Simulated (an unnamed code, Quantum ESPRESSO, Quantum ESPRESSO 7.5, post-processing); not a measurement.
# 2H-WOS, 1 layer in a field-effect set-up

Aim: where the induced charge goes and how the bands change when 2H-WOS, 1 layer is doped by a gate.

Method: plane-wave DFT, PBE, GBRV ultrasoft pseudopotentials (geometry by the unnamed code with PAW datasets; geometry under PBE), in Quantum ESPRESSO 7.5.

Report form: the programs' logs are mostly left out.

## (1) The starting structure

The cell holds 3 atoms: 1 S, 1 W and 1 O. Its edges and angles: a = 3.053 Å, b = 3.053 Å, c = 25.022 Å, α = 90.0°, β = 90.0°, γ = 120.0°. It derives from WOS. Vacuum lies along c.

This sheet is a model structure: its symmetry is held, and its stability is not tested here.

## (2) Geometry from the unnamed code

A relaxation in the unnamed code fixes the structure of this slab for the runs on it.

input.yaml

```yaml
crystal:
  lattice:
    - [3.052956, 0.0, 0.0]
    - [-1.526478, 2.6439374526, 0.0]
    - [0.0, 0.0, 25.022203858]
  atoms:
    - { symbol: S, position: [0.3333333333, 0.6666666667, 0.4396095589] }
    - { symbol: W, position: [0.0, 0.0, 0.5120317842] }
    - { symbol: O, position: [0.3333333333, 0.6666666667, 0.5603904411] }
kpoints:
  mp_grid: { grid: [12, 12, 1] }
hamiltonian:
  xc: pbe
scf:
  occupations: { method: fermi_dirac, width: 0.05 }
  convergence: { dr2_threshold: 1.0e-08 }
efield:
  axis: 3
  dipole_correction: true
  ramp_position: 0.97
  ramp_width: 0.04
relax:
  f_tol: 0.01
  cell: { fix: [c, alpha, beta] }
output:
  write_potential: true
  write_density: true
  volumetric_format: npy
```

Run with:

```bash
$ dft run input.yaml --threads 4 --pin off --max-ram 8192MiB --backend cpu --events-out ev --progress --plain --runs-dir out
```

Wall time 11 s (4 threads of Arm Neoverse V2, shared host); peak memory 0.49 GiB.

Step by step:

```tsv
step	energy less that of the first step (eV)	largest force component (eV/Å)	pressure (GPa)	volume (Å³)
1	0.0000	3.1080	-3.95	201.97
2	-0.3158	1.9007	0.93	199.06
3	-0.3962	0.4397	-0.28	194.87
4	-0.4019	0.0569	-0.08	196.05
5	-0.4021	0.0129	0.02	195.76
6	-0.4021	0.0026	0.00	195.84
7*	-0.4000	0.0026	-0.02	195.84
```

Relaxation steps marked * repeat the geometry before them on a plane-wave basis chosen anew for their cell, so energy and pressure can jump there.

Forces are held to the 6 operations that the run works with; a distortion that breaks them can't arise in this run.

```tsv
cell as run	before	after	change
a (Å)	3.053	3.006	-1.5 %
b (Å)	3.053	3.006	-1.5 %
```

The atoms that moved most (Å, along periodic axes as changes of fractional coordinates times the final cell, across vacuum about the mean position):

```tsv
atom	dx	dy	dz	length
S1	0.000	0.000	0.133	0.133
O3	0.000	0.000	-0.089	0.089
W2	0.000	0.000	-0.044	0.044
```

Final coordinates:

```xyz
3
Lattice="3.0062 0.0000 0.0000 -1.5031 2.6034 0.0000 0.0000 0.0000 25.0222" Properties=species:S:1:pos:R:3
S     0.0000    1.7356   11.1332
W     0.0000    0.0000   12.7678
O     0.0000    1.7356   13.9333
```

Numbers from this step:

- free energy: -11855.6772 eV
- Fermi energy: -0.8518 eV
- gap by band count: 1.545 eV
- symmetry operations: 6
- dipole along the normal: -0.06988 e·Å
- vacuum level at the upper face over a Fermi level inside the gap: 5.658 eV
- vacuum level at the lower face over a Fermi level inside the gap: 4.042 eV

## (3) SCF with pw.x: neutral sheet, no gate

The neutral sheet is the reference for densities and bands.

Level of this step: plane-wave DFT, PBE, GBRV ultrasoft pseudopotentials (Quantum ESPRESSO 7.5).

g0.in

```
&control
  prefix = 'g0'
  outdir = './out'
  pseudo_dir = './pseudo'
  calculation = 'scf'
  tprnfor = .true.
  tefield = .true.
  dipfield = .true.
/
&system
  ibrav = 0
  nat = 3
  ntyp = 3
  ecutwfc = 40
  ecutrho = 200
  occupations = 'smearing'
  smearing = 'fd'
  degauss = 0.004
  edir = 3
  emaxpos = 0.219794
  eopreg = 0.01
  eamp = 0.0
  nbnd = 19
/
&electrons
  conv_thr = 1e-07
  mixing_beta = 0.4
  electron_maxstep = 120
  mixing_mode = 'local-TF'
/
ATOMIC_SPECIES
  S   32.0600  s_pbe_v1.4.uspp.F.UPF
  W   183.8400  w_pbe_v1.2.uspp.F.UPF
  O   15.9990  o_pbe_v1.2.uspp.F.UPF
CELL_PARAMETERS angstrom
  3.00619762851714 -0.00000000000000 -0.00000000000000
  -1.50309881425857 2.60344351509238 -0.00000000000000
  -0.00000000000000 -0.00000000000000 25.02220385800000
ATOMIC_POSITIONS crystal
  S   0.333333333333 0.666666666667 0.444933858339
  W   -0.000000000000 -0.000000000000 0.510260099771
  O   0.333333333333 0.666666666667 0.556837826090
K_POINTS automatic
  12 12 1 0 0 0
```

Run with:

```bash
$ OMP_NUM_THREADS=1 mpirun -n 4 pw.x -nk 4 -in g0.in > g0.out
```

This step gave:

```
free energy                          : -2934.3152 eV
Fermi energy                         : -1.224 eV
dipole along the normal              : -0.07035 e·Å
valence top, on the run's zero       : -1.986 eV
conduction bottom, on the run's zero : -0.4410 eV
```

The run needed 17 iterations to bring the estimated error under 1e-07 Ry.

## (4) Valence density

plot_num = 0 writes the valence density.

g0.rho.in

```
&inputpp
  prefix = 'g0'
  outdir = './out'
  filplot = 'g0.rho.dat'
  plot_num = 0
/
```

Run with:

```bash
$ OMP_NUM_THREADS=1 mpirun -n 4 pp.x -in g0.rho.in > g0.rho.out
```

Read from the output:

```
electrons by integration : 26.00 e
```

Mean over planes. Valence density, planar mean against z:

```tsv
z (Å)	valence density, planar mean (e/Å³)
7.5	3.8e-5
8.0	1.6e-4
8.5	7.6e-4
9.0	0.00364
9.5	0.0179
10.0	0.0890
10.5	0.320
11.0	0.468
11.5	0.543
12.0	0.588
12.5	1.27
13.0	1.30
13.5	0.824
14.0	0.915
14.5	0.282
15.0	0.0407
15.5	0.00592
16.0	9.4e-4
16.5	1.6e-4
17.0	3.1e-5
```

Valence density in the ca plane at fractional y = 0.667, with atoms of S and O within 0.2 Å of it. It is the smooth field of the valence electrons, not physical close to the nuclei.

Ten steps, logarithmic in the rise over the least value, from '0' (0.0 e/Å³) to '9' (5.8 e/Å³), each cell a mean:
```
00000000000001233345664321000000000000000000
00000000000001233345664321000000000000000000
00000000000012345544554443100000000000000000
00000000000013566654446775310000000000000000
00000000000024665664357998420000000000000000
00000000000024666664357998420000000000000000
00000000000013566654446786310000000000000000
00000000000012355544554543100000000000000000
```
Columns run along c (16.0 Å, from fractional 0.21 to 0.85 of the cell), rows up along a (3.0 Å). Atoms in or near the plane, at fractional coordinates: S at (0.44, 0.33), O at (0.56, 0.33).

## (5) Potential by pp.x

The neutral sheet's potential is written as the reference.

g0.pot.in

```
&inputpp
  prefix = 'g0'
  outdir = './out'
  filplot = 'g0.pot.dat'
  plot_num = 11
/
```

Run with:

```bash
$ OMP_NUM_THREADS=1 mpirun -n 4 pp.x -in g0.pot.in > g0.pot.out
```

## (6) Band structure: neutral sheet, no gate

The density is frozen and the levels are solved along a path.

g0.bands.in is the input of step 3 with these lines changed:

```diff
@@ -1,7 +1,6 @@
 &control
-  prefix = 'g0'
+  prefix = 'g0.bands'
   outdir = './out'
   pseudo_dir = './pseudo'
-  calculation = 'scf'
-  tprnfor = .true.
+  calculation = 'bands'
   tefield = .true.
@@ -42,3 +41,7 @@
   O   0.333333333333 0.666666666667 0.556837826090
-K_POINTS automatic
-  12 12 1 0 0 0
+K_POINTS crystal_b
+4
+  0.0000000000 0.0000000000 0.0000000000 14
+  0.5000000000 0.0000000000 0.0000000000 14
+  0.3333333333 0.3333333333 0.0000000000 14
+  0.0000000000 0.0000000000 0.0000000000 1
```

Run with:

```bash
$ cp -r out/g0.save out/g0.bands.save
$ cp out/g0.xml out/g0.bands.xml
$ OMP_NUM_THREADS=1 mpirun -n 4 pw.x -nk 4 -in g0.bands.in > g0.bands.out
```

Numbers from this step:

* valence top, on the run's zero: -1.987 eV
* conduction bottom, on the run's zero: -0.4424 eV

Band numbers count within the set of bands kept for display. Electronic bands along the path, in eV, zero at the highest filled level of the SCF mesh; v1 is the highest filled band, c1 the lowest empty one:

```tsv
point	v4	v3	v2	v1	c1	c2	c3	c4
Γ	-3.50	-2.23	-2.23	0.00	2.33	2.33	2.85	2.85
halfway	-4.60	-2.91	-2.63	-1.19	1.94	2.31	2.93	3.94
M	-5.13	-3.03	-2.34	-1.34	2.51	2.97	3.54	4.60
halfway	-4.66	-3.67	-3.06	-1.08	2.09	3.06	4.01	4.11
K	-5.04	-4.22	-3.21	-0.95	1.54	3.12	3.98	4.73
halfway	-4.44	-3.38	-2.65	-1.25	1.79	2.63	2.92	4.14
Γ	-3.50	-2.23	-2.23	0.00	2.33	2.33	2.85	2.85
```

Along this path the valence top lies at Γ and the conduction bottom at K.

## (7) SCF with pw.x: charge -0.0323 e against a gate

gate = .true. adds a charged plate at zgate that balances tot_charge; a barrier (block_1 to block_2, block_height) keeps the electrons off it, and dipfield leaves the far side free of field. Negative tot_charge adds electrons. The total energies that the log prints beside a gate are not used here.

g1.in is the input of step 3 with these lines changed:

```diff
@@ -1,3 +1,3 @@
 &control
-  prefix = 'g0'
+  prefix = 'g1'
   outdir = './out'
@@ -8,2 +8,3 @@
   dipfield = .true.
+  gate = .true.
 /
@@ -22,2 +23,8 @@
   eamp = 0.0
+  zgate = 0.231794
+  block = .true.
+  block_1 = 0.151865
+  block_2 = 0.311723
+  block_height = 2.0
+  tot_charge = -0.0323
   nbnd = 19
@@ -29,2 +36,3 @@
   mixing_mode = 'local-TF'
+  startingpot = 'file'
 /
```

Run with:

```bash
$ cp -r out/g0.save out/g1.save
$ OMP_NUM_THREADS=1 mpirun -n 4 pw.x -nk 4 -in g1.in > g1.out
```

This step gave:

```
Fermi energy : -0.0945 eV
```

By routine:

```tsv
routine	calls
PWSCF	1
electrons	1
c_bands	15
cegterg	75
h_psi	432
fftw	9295
vloc_psi	432
sum_band	15
mix_rho	15
addusdens	15
newd	16
ffts	1753
sum_band:loo	15
init_run	1
```

The run needed 15 iterations to bring the estimated error under 1e-07 Ry.

## (8) Density by pp.x

g1.rho.in

```
&inputpp
  prefix = 'g1'
  outdir = './out'
  filplot = 'g1.rho.dat'
  plot_num = 0
/
```

Run with:

```bash
$ OMP_NUM_THREADS=1 mpirun -n 4 pp.x -in g1.rho.in > g1.rho.out
```

Read from the output:

* electrons by integration: 26.03 e

The density integrates to 26.032 electrons, as the 26.03 of the input ask.

## (9) Potential by pp.x

The potential should show the barrier, the kink at the plate, the step of the dipole correction and a flat far side.

g1.pot.in

```
&inputpp
  prefix = 'g1'
  outdir = './out'
  filplot = 'g1.pot.dat'
  plot_num = 11
/
```

Run with:

```bash
$ OMP_NUM_THREADS=1 mpirun -n 4 pp.x -in g1.pot.in > g1.pot.out
```

Electrostatic potential energy of an electron, with the sawtooth; zero at the Fermi level. Potential energy, planar mean against z:

```tsv
z (Å)	potential energy, planar mean (eV)
0	4.85
1	4.85
2	4.85
3	4.85
4	26.3
5	32.1
6	27.3
7	28.1
8	1.60
9	2.28
10	1.35
11	-16.9
12	-9.41
13	-15.5
14	-9.60
15	4.33
16	4.83
17	4.84
18	4.85
19	4.85
20	4.85
21	4.85
22	4.85
23	4.85
24	4.85
```

## (10) Induced charge

The planar mean by z:

```tsv
z (Å)	planar mean (e/Å³)
5.5	-1.4e-7
6.0	-5.5e-7
6.5	-2.1e-6
7.0	-8.0e-6
7.5	-2.2e-5
8.0	1.5e-5
8.5	1.8e-4
9.0	6.0e-4
9.5	0.00152
10.0	0.00269
10.5	0.00198
11.0	8.3e-4
11.5	4.6e-4
12.0	-5.1e-4
12.5	3.5e-5
13.0	2.3e-4
13.5	1.2e-5
14.0	1.4e-4
14.5	-5.3e-5
15.0	-2.1e-5
15.5	-4.8e-6
16.0	-8.2e-7
16.5	-9.4e-8
```

The running integral, electrons below z by z:

```tsv
z (Å)	running integral, electrons below z (e/Å²)
6.0	-2.4e-7
6.5	-9.1e-7
7.0	-3.5e-6
7.5	-1.2e-5
8.0	-1.6e-5
8.5	3.7e-5
9.0	2.4e-4
9.5	8.0e-4
10.0	0.00194
10.5	0.00319
11.0	0.00372
11.5	0.00408
12.0	0.00396
12.5	0.00380
13.0	0.00420
13.5	0.00409
14.0	0.00416
14.5	0.00415
15.0	0.00413
15.5	0.00413
16.0	0.00413
16.5	0.00413
17.0	0.00413
17.5	0.00413
18.0	0.00413
18.5	0.00413
19.0	0.00413
19.5	0.00413
20.0	0.00413
20.5	0.00413
21.0	0.00413
21.5	0.00413
22.0	0.00413
22.5	0.00413
23.0	0.00413
23.5	0.00413
24.0	0.00413
24.5	0.00413
```

## (11) SCF with pw.x: charge 0.0323 e against a gate

g2.in is the input of step 7 with these lines changed:

```diff
@@ -1,3 +1,3 @@
 &control
-  prefix = 'g1'
+  prefix = 'g2'
   outdir = './out'
@@ -28,3 +28,3 @@
   block_height = 2.0
-  tot_charge = -0.0323
+  tot_charge = 0.0323
   nbnd = 19
```

Run with:

```bash
$ cp -r out/g1.save out/g2.save
$ OMP_NUM_THREADS=1 mpirun -n 4 pw.x -nk 4 -in g2.in > g2.out
```

This step gave:

- Fermi energy: -2.325 eV

## (12) Valence density

g2.rho.in

```
&inputpp
  prefix = 'g2'
  outdir = './out'
  filplot = 'g2.rho.dat'
  plot_num = 0
/
```

Run with:

```bash
$ OMP_NUM_THREADS=1 mpirun -n 4 pp.x -in g2.rho.in > g2.rho.out
```

This step gave:

| Property | Result |
| --- | --- |
| electrons by integration | 25.97 e |

## (13) Electrostatic potential

The vacuum level is read from the electrostatic potential (plot_num = 11), averaged over planes.

g2.pot.in

```
&inputpp
  prefix = 'g2'
  outdir = './out'
  filplot = 'g2.pot.dat'
  plot_num = 11
/
```

Run with:

```bash
$ OMP_NUM_THREADS=1 mpirun -n 4 pp.x -in g2.pot.in > g2.pot.out
```

## (14) Band structure: charge 0.0323 e against a gate

g2.bands.in is the input of step 6 with these lines changed:

```diff
@@ -1,3 +1,3 @@
 &control
-  prefix = 'g0.bands'
+  prefix = 'g2.bands'
   outdir = './out'
@@ -7,2 +7,3 @@
   dipfield = .true.
+  gate = .true.
 /
@@ -21,2 +22,8 @@
   eamp = 0.0
+  zgate = 0.231794
+  block = .true.
+  block_1 = 0.151865
+  block_2 = 0.311723
+  block_height = 2.0
+  tot_charge = 0.0323
   nbnd = 19
```

Run with:

```bash
$ cp -r out/g2.save out/g2.bands.save
$ cp out/g2.xml out/g2.bands.xml
$ OMP_NUM_THREADS=1 mpirun -n 4 pw.x -nk 4 -in g2.bands.in > g2.bands.out
```

This step gave:

```
valence top, on the run's zero       : -2.246 eV
conduction bottom, on the run's zero : -0.7142 eV
gap by band count                    : 1.532 eV
```

Band numbers count within the set of bands kept for display. Electronic bands along the path, in eV, zero at the Fermi level; # counts the bands kept:

```tsv
point	#4	#5	#6	#7	#8	#9	#10	#11
Γ	-3.35	-2.15	-2.15	0.08	2.39	2.39	2.96	2.96
halfway	-4.51	-2.77	-2.53	-1.13	2.08	2.39	3.00	4.02
M	-5.08	-2.89	-2.25	-1.28	2.62	3.05	3.64	4.69
halfway	-4.61	-3.58	-2.94	-1.01	2.16	3.17	4.10	4.21
K	-4.96	-4.15	-3.10	-0.88	1.61	3.25	4.05	4.83
halfway	-4.37	-3.28	-2.51	-1.19	1.91	2.73	2.99	4.22
Γ	-3.35	-2.15	-2.15	0.08	2.39	2.39	2.96	2.96
```

An edge by band count lies at the Fermi level or within reach of the smearing, so that band is partly filled.

Along this path the valence top lies at Γ and the conduction bottom at K.

## (15) Induced charge

The planar mean oscillates, so the rows of the table below give means over windows of 0.5 Å about each position, cut where the curve ends. Its maxima inside the range that stand out by 2 % of the span (Å: e/Å³): 10.89: -6.3e-4, 12.28: 6.8e-4, 13.21: 4.9e-4, 13.90: 6.7e-4. Its minima: 10.19: -0.00280, 11.35: -8.6e-4, 12.74: -0.00104, 13.55: -4.6e-4, 14.36: -2.5e-4.

Planar mean against z; means over each step:

```tsv
z (Å)	planar mean (e/Å³)
5.5	-1.5e-7
6.0	-6.0e-7
6.5	-2.4e-6
7.0	-9.2e-6
7.5	-3.2e-5
8.0	-8.5e-5
8.5	-2.2e-4
9.0	-6.0e-4
9.5	-0.00146
10.0	-0.00256
10.5	-0.00193
11.0	-7.3e-4
11.5	-6.0e-4
12.0	4.4e-4
12.5	-7.7e-5
13.0	-1.2e-4
13.5	-1.6e-4
14.0	2.8e-4
14.5	-2.1e-4
15.0	-1.0e-4
15.5	-4.3e-5
16.0	-1.6e-5
16.5	-5.5e-6
17.0	-1.7e-6
17.5	-5.2e-7
18.0	-1.5e-7
```

Running integral, electrons below z against z:

z (Å), running integral, electrons below z (e/Å²) and a bar from the least value:
```
        6    0.00000 ##############################
        7    0.00000 ##############################
        8   -0.00004 ##############################
        9   -0.00032 ############################
       10   -0.00196 ################
       11   -0.00367 ###
       12   -0.00403 #
       13   -0.00408 
       14   -0.00394 #
       15   -0.00408 
       16   -0.00412 
       17   -0.00413 
       18   -0.00413 
       19   -0.00413 
       20   -0.00413 
       21   -0.00413 
       22   -0.00413 
       23   -0.00413 
       24   -0.00413
```

## (16) Ground state: charge -0.0807 e against a gate

g3.in is the input of step 11 with these lines changed:

```diff
@@ -1,3 +1,3 @@
 &control
-  prefix = 'g2'
+  prefix = 'g3'
   outdir = './out'
@@ -28,3 +28,3 @@
   block_height = 2.0
-  tot_charge = 0.0323
+  tot_charge = -0.0807
   nbnd = 19
```

Run with:

```bash
$ cp -r out/g2.save out/g3.save
$ OMP_NUM_THREADS=1 mpirun -n 4 pw.x -nk 4 -in g3.in > g3.out
```

Read from the output:

| Item | Value |
| --- | --- |
| Fermi energy | 0.329 eV |

## (17) Valence density

g3.rho.in

```
&inputpp
  prefix = 'g3'
  outdir = './out'
  filplot = 'g3.rho.dat'
  plot_num = 0
/
```

Run with:

```bash
$ OMP_NUM_THREADS=1 mpirun -n 4 pp.x -in g3.rho.in > g3.rho.out
```

This step gave:

```
electrons by integration : 26.08 e
```

## (18) Potential by pp.x

g3.pot.in

```
&inputpp
  prefix = 'g3'
  outdir = './out'
  filplot = 'g3.pot.dat'
  plot_num = 11
/
```

Run with:

```bash
$ OMP_NUM_THREADS=1 mpirun -n 4 pp.x -in g3.pot.in > g3.pot.out
```

Each curve counts from the Fermi level of its own run.

The runs together. The potential energy by z:

```tsv
z (Å)	4.1×10¹³ electrons per cm² (eV)	4.1×10¹³ holes per cm² (eV)	1.03×10¹⁴ electrons per cm² (eV)
0.0	4.85	6.43	4.85
0.5	4.85	6.43	4.85
1.0	4.85	6.43	4.85
1.5	4.85	6.43	4.85
2.0	4.85	6.43	4.85
2.5	4.85	6.43	4.85
3.0	4.85	6.43	4.85
3.5	4.85	6.43	4.85
4.0	26.3	27.9	26.4
4.5	32.1	33.6	32.1
5.0	32.1	33.6	32.1
5.5	31.5	33.8	31.0
6.0	27.3	35.1	22.9
6.5	27.7	34.8	23.9
7.0	28.1	34.4	24.8
7.5	28.4	34.0	25.7
8.0	1.60	6.44	-0.547
8.5	1.97	6.06	0.364
9.0	2.28	5.65	1.20
9.5	2.36	5.07	1.74
10.0	1.35	3.53	1.06
10.5	-4.56	-2.67	-4.67
11.0	-16.9	-15.1	-16.9
11.5	-13.5	-11.8	-13.5
12.0	-9.41	-7.71	-9.45
12.5	-15.2	-13.6	-15.2
13.0	-15.5	-13.9	-15.5
13.5	-11.4	-9.74	-11.3
14.0	-9.60	-7.99	-9.60
14.5	1.38	2.98	1.39
15.0	4.33	5.92	4.34
15.5	4.76	6.35	4.77
16.0	4.83	6.42	4.83
16.5	4.84	6.43	4.85
17.0	4.84	6.43	4.85
17.5	4.84	6.43	4.85
18.0	4.85	6.43	4.85
18.5	4.85	6.43	4.85
19.0	4.85	6.43	4.85
19.5	4.85	6.43	4.85
20.0	4.85	6.43	4.85
20.5	4.85	6.43	4.85
21.0	4.85	6.43	4.85
21.5	4.85	6.43	4.85
22.0	4.85	6.43	4.85
22.5	4.85	6.43	4.85
23.0	4.85	6.43	4.85
23.5	4.85	6.43	4.85
24.0	4.85	6.43	4.85
24.5	4.85	6.43	4.85
```

## (19) Bands along a path: charge -0.0807 e against a gate

g3.bands.in is the input of step 14 with these lines changed:

```diff
@@ -1,3 +1,3 @@
 &control
-  prefix = 'g2.bands'
+  prefix = 'g3.bands'
   outdir = './out'
@@ -27,3 +27,3 @@
   block_height = 2.0
-  tot_charge = 0.0323
+  tot_charge = -0.0807
   nbnd = 19
```

Run with:

```bash
$ cp -r out/g3.save out/g3.bands.save
$ cp out/g3.xml out/g3.bands.xml
$ OMP_NUM_THREADS=1 mpirun -n 4 pw.x -nk 4 -in g3.bands.in > g3.bands.out
```

Numbers from this step:

```
valence top, on the run's zero       : -1.325 eV
conduction bottom, on the run's zero : 0.2849 eV
gap by band count                    : 1.610 eV
```

Band numbers count within the set of bands kept for display. Electronic bands along the path, in eV, zero at the Fermi level; # counts the bands kept:

```tsv
point	#3	#4	#5	#6	#7	#8	#9	#10
Γ	-5.30	-3.86	-3.86	-1.65	0.74	0.74	1.19	1.19
halfway	-6.24	-4.67	-4.27	-2.79	0.18	0.69	1.33	2.31
M	-6.71	-4.78	-4.00	-2.94	0.80	1.38	1.88	2.96
halfway	-6.26	-5.32	-4.79	-2.68	0.47	1.37	2.32	2.45
K	-6.71	-5.85	-4.91	-2.56	-0.04	1.39	2.36	3.06
halfway	-6.07	-5.05	-4.38	-2.85	0.05	0.98	1.32	2.51
Γ	-5.30	-3.86	-3.86	-1.65	0.74	0.74	1.19	1.19
```

An edge by band count lies at the Fermi level or within reach of the smearing, so that band is partly filled.

Along this path the valence top lies at Γ and the conduction bottom at K.

(Continued in part 2 of 2.)

[Logs are printed without paths, hosts, clocks, repeated set-up lines and the standing remarks that a program may print on its own settings, such as how far it seeks lower states.]

[Hosts, paths, dates, database ids (printed as entryN), source tags and the programs' standing remarks are cut or masked in the printed files.]

[Maps of the electrostatic potential energy from the unnamed code leave out the sawtooth potential of an applied field or a dipole correction, so their vacuum need not be flat; planar profiles and work functions include it.]
